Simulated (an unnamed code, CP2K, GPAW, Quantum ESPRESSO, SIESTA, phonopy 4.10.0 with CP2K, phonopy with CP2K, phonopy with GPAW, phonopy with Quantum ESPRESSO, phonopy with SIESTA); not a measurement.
# TiO2 (P-6m2): zone-centre modes from displaced atoms, part 3 of 3

Aim: the zone-centre modes of TiO2 (P-6m2) from the forces on displaced atoms, in more than one program.

Quantum ESPRESSO 7.5; DFT LDA, scalar-relativistic, plane waves, JTH PAW pseudopotentials (first level; the others are named where they enter).

So far, highest optical zone-centre mode (no LO-TO term) (cm⁻¹): step 5 (force constants by phonopy, Quantum ESPRESSO LDA (own cell)) 746; step 8 (from forces to phonons, GPAW LDA (own cell)) 746; step 12 (force constants by phonopy, SIESTA LDA TZP (own cell)) 780.

### 16. Force constants by phonopy, CP2K GFN1-xTB

Level of this step: GFN1-xTB tight binding, periodic (phonopy 4.10.0 with CP2K).

File phonons.py:

```python
import numpy as np
import phonopy

ph = phonopy.load('phonopy_disp.yaml', produce_fc=False, is_nac=False)
f = np.load('forces.npy')
ph.forces = f - f.mean(axis=1, keepdims=True)
ph.produce_force_constants()
ph.symmetrize_force_constants()
ph.run_qpoints([[0, 0, 0]])
print('THz', np.round(ph.qpoints.frequencies[0], 3))
ph.set_irreps([0, 0, 0], degeneracy_tolerance=0.05)
ph.show_irreps()
```

The run is started by

```
python phonons.py
```

Log:

```text
THz [-6.21  -6.21  -0.     0.     0.     7.809  7.809 13.885 20.941]

-------------------------------
  Irreducible representations
-------------------------------
q-point: [0. 0. 0.]
Point group: -6m2
Point group at q-point: -6m2

Original rotation matrices:

     1         2         3         4         5         6
 --------  --------  --------  --------  --------  --------
  1  0  0  -1  1  0   0 -1  0   1  0  0  -1  1  0   0 -1  0
  0  1  0  -1  0  0   1 -1  0   0  1  0  -1  0  0   1 -1  0
  0  0  1   0  0 -1   0  0  1   0  0 -1   0  0  1   0  0 -1

     7         8         9        10        11        12
 --------  --------  --------  --------  --------  --------
[...]
Transformation matrix:

 1.000  0.000  0.000
 0.000  1.000  0.000
 0.000  0.000  1.000

Rotation matrices after transformation matrix:

     E        S3        C3        sgh       C3        S3
 --------  --------  --------  --------  --------  --------
[...]
C'2       sgv       C'2       sgv       C'2       sgv
 --------  --------  --------  --------  --------  --------
[...]
-1  0  0   1 -1  0   0  1  0  -1  0  0   1 -1  0   0  1  0
  0  0 -1   0  0  1   0  0 -1   0  0  1   0  0 -1   0  0  1

Character table:

  1 (  -6.210): E''
    ( 2,   0.0) ( 1,   0.0) ( 1, 180.0) ( 2, 180.0) ( 1, 180.0) ( 1,   0.0)
    ( 0,   0.0) ( 0,   0.0) ( 0,   0.0) ( 0,   0.0) ( 0,   0.0) ( 0,   0.0)

  3 (   0.000): Not found. Try adjusting tolerance value in IRREPS.
    ( 3,   0.0) ( 2, 180.0) ( 0,   0.0) ( 1,   0.0) ( 0,   0.0) ( 2, 180.0)
[...]
6 (   7.809): E'
[...]
8 (  13.885): A2''
[...]
9 (  20.941): A1'
    ( 1,   0.0) ( 1,   0.0) ( 1,   0.0) ( 1,   0.0) ( 1,   0.0) ( 1,   0.0)
    ( 1,   0.0) ( 1,   0.0) ( 1,   0.0) ( 1,   0.0) ( 1,   0.0) ( 1,   0.0)
```

Worked out from the results:

```
highest optical zone-centre mode (no LO-TO term) : 698.5 cm⁻¹
lowest optical zone-centre mode                  : -207.1 cm⁻¹
```

No LO-TO term; unit eigenvectors of the mass-weighted matrix. Modes at Γ, with each element's share of the kinetic energy (negative means imaginary):

| mode | frequency (cm⁻¹) | Ti % | O % |
| --- | --- | --- | --- |
| 1 | -207.1 | 0 | 100 |
| 2 | -207.1 | 0 | 100 |
| 3 | 0.0 | 60 | 40 |
| 4 | 0.0 | 60 | 40 |
| 5 | 0.0 | 60 | 40 |
| 6 | 260.5 | 40 | 60 |
| 7 | 260.5 | 40 | 60 |
| 8 | 463.1 | 40 | 60 |
| 9 | 698.5 | 0 | 100 |

Displacements in mode 1 (-207.1 cm⁻¹), the largest set to 1:
```
Ti1  0.00  0.00  0.00
O2   0.27  1.00  0.00
O3  -0.27 -1.00  0.00
```

Displacements in mode 9 (698.5 cm⁻¹), the largest set to 1:
```
Ti1  0.00  0.00  0.00
O2   0.00  0.00 -1.00
O3   0.00  0.00  1.00
```

The highest optical mode goes from 746 cm⁻¹ in the first level to 698 cm⁻¹ in the same cell, which was relaxed with LDA and not with GFN1-xTB.

### 17. Side by side: Quantum ESPRESSO LDA JTH PAW 50 (own cell) and CP2K GFN1-xTB

Modes are paired by rank here, not by symmetry.

Worked out from the results:

| Item | Value |
| --- | --- |
| root-mean-square difference | 140.5 cm⁻¹ |
| largest difference | 185.0 cm⁻¹ |

Mode numbers are those of the first run; the acoustic modes at Γ are left out. Frequencies side by side, by row:

| q (reciprocal lattice) | mode | Quantum ESPRESSO LDA JTH PAW 50 (own cell) (cm⁻¹) | CP2K GFN1-xTB (cm⁻¹) |
| --- | --- | --- | --- |
| 0 0 0 | 1 | -306.7 | -207.1 |
| 0 0 0 | 2 | -306.7 | -207.1 |
| 0 0 0 | 6 | 445.5 | 260.5 |
| 0 0 0 | 7 | 445.5 | 260.5 |
| 0 0 0 | 8 | 630.4 | 463.1 |
| 0 0 0 | 9 | 745.6 | 698.5 |

The largest difference on the solved modes is 185.0 cm⁻¹, 25 % of the first level's highest frequency, between 445 and 260 cm⁻¹ as paired by rank.

### 18. The ladder

Results are set side by side.

Optical modes at the zone centre, no LO-TO term. Levels:

| level | volume (Å³/atom) | highest (cm⁻¹) | median (cm⁻¹) | lowest optical (cm⁻¹) | imaginary modes |
| --- | --- | --- | --- | --- | --- |
| Quantum ESPRESSO LDA JTH PAW 50 (own cell) | 46.13 | 745.6 | 445.5 | -306.7 | 2 |
| GPAW LDA 650 (own cell) | 46.23 | 746 | 443.9 | -301.9 | 2 |
| SIESTA LDA TZP (own cell) | 44.7 | 780 | 475.8 | -324.7 | 2 |
| CP2K GFN1-xTB | 46.13 | 698.5 | 260.5 | -207.1 | 2 |

The highest mode spans 698.5 to 780.0 cm⁻¹ over the rows.

### 19. Results

```yaml
space_group_after_relaxation: P-6m2
highest_and_lowest_optical_mode_quantum_espresso_lda_jth_paw_50_own_cell: 746 and -307 cm⁻¹
highest_and_lowest_optical_mode_gpaw_lda_650_own_cell: 746 and -302 cm⁻¹
highest_and_lowest_optical_mode_siesta_lda_tzp_own_cell: 780 and -325 cm⁻¹
highest_and_lowest_optical_mode_cp2k_gfn1_xtb: 698 and -207 cm⁻¹
highest_optical_zone_centre_mode_no_lo_to_term_first_level: 745.6 cm⁻¹
```

**Reading.** With Quantum ESPRESSO LDA the optical modes of TiO2 at the zone centre run from 307i to 746 cm⁻¹, so the structure is a saddle point at this level. In the first level's cell, CP2K GFN1-xTB misses Quantum ESPRESSO LDA JTH PAW 50 by 19 % of its highest frequency (root mean square). Each in its own relaxed cell, GPAW LDA 650 misses Quantum ESPRESSO LDA JTH PAW 50 by 0.39 %, and SIESTA LDA TZP, the farthest, misses it by 3.8 % of its highest frequency (root mean square). Of the further levels GPAW LDA 650 (own cell) and SIESTA LDA TZP (own cell) stand closest, 4.1 % apart by the same measure. Imaginary modes count as negative numbers here; near zero a small change of the force constants moves a frequency far, so these shares overstate differences in soft modes and another measure could rank the levels otherwise. Where modes are paired by rank, a crossing of modes can hide larger changes than these shares show. Every level has imaginary modes at the zone centre, so this structure is a saddle point. Fitted and semiempirical models are trusted only near the systems that they were fitted to. These are harmonic frequencies at zero temperature: anharmonic shifts and linewidths and thermal expansion are left out. The sheet is repeated along c with vacuum between and no cut of the Coulomb interaction. The unnamed code's run uses PAW files made for PBE under another functional. The sheet was typed on a prototype.

Wall times in the study that this comes from, which may hold more runs than are used here (TiO2, 3 atoms, k-mesh 9×9×1), on shared hosts:

| program | run | level | cutoff | basis | supercell | hardware | wall time |
| --- | --- | --- | --- | --- | --- | --- | --- |
| unnamed code | SCF | LDA | 420 eV | – | – | 2 threads of Arm Neoverse N1 | 3.2 s |

[Host names and launcher messages were left out of these logs when they were recorded.]

[Logs are printed without paths, hosts, clocks, repeated set-up lines and the standing remarks that a program may print on its own settings, such as how far it seeks lower states.]

[Hosts, paths, dates, database ids (printed as entryN), source tags and the programs' standing remarks are cut or masked in the printed files.]
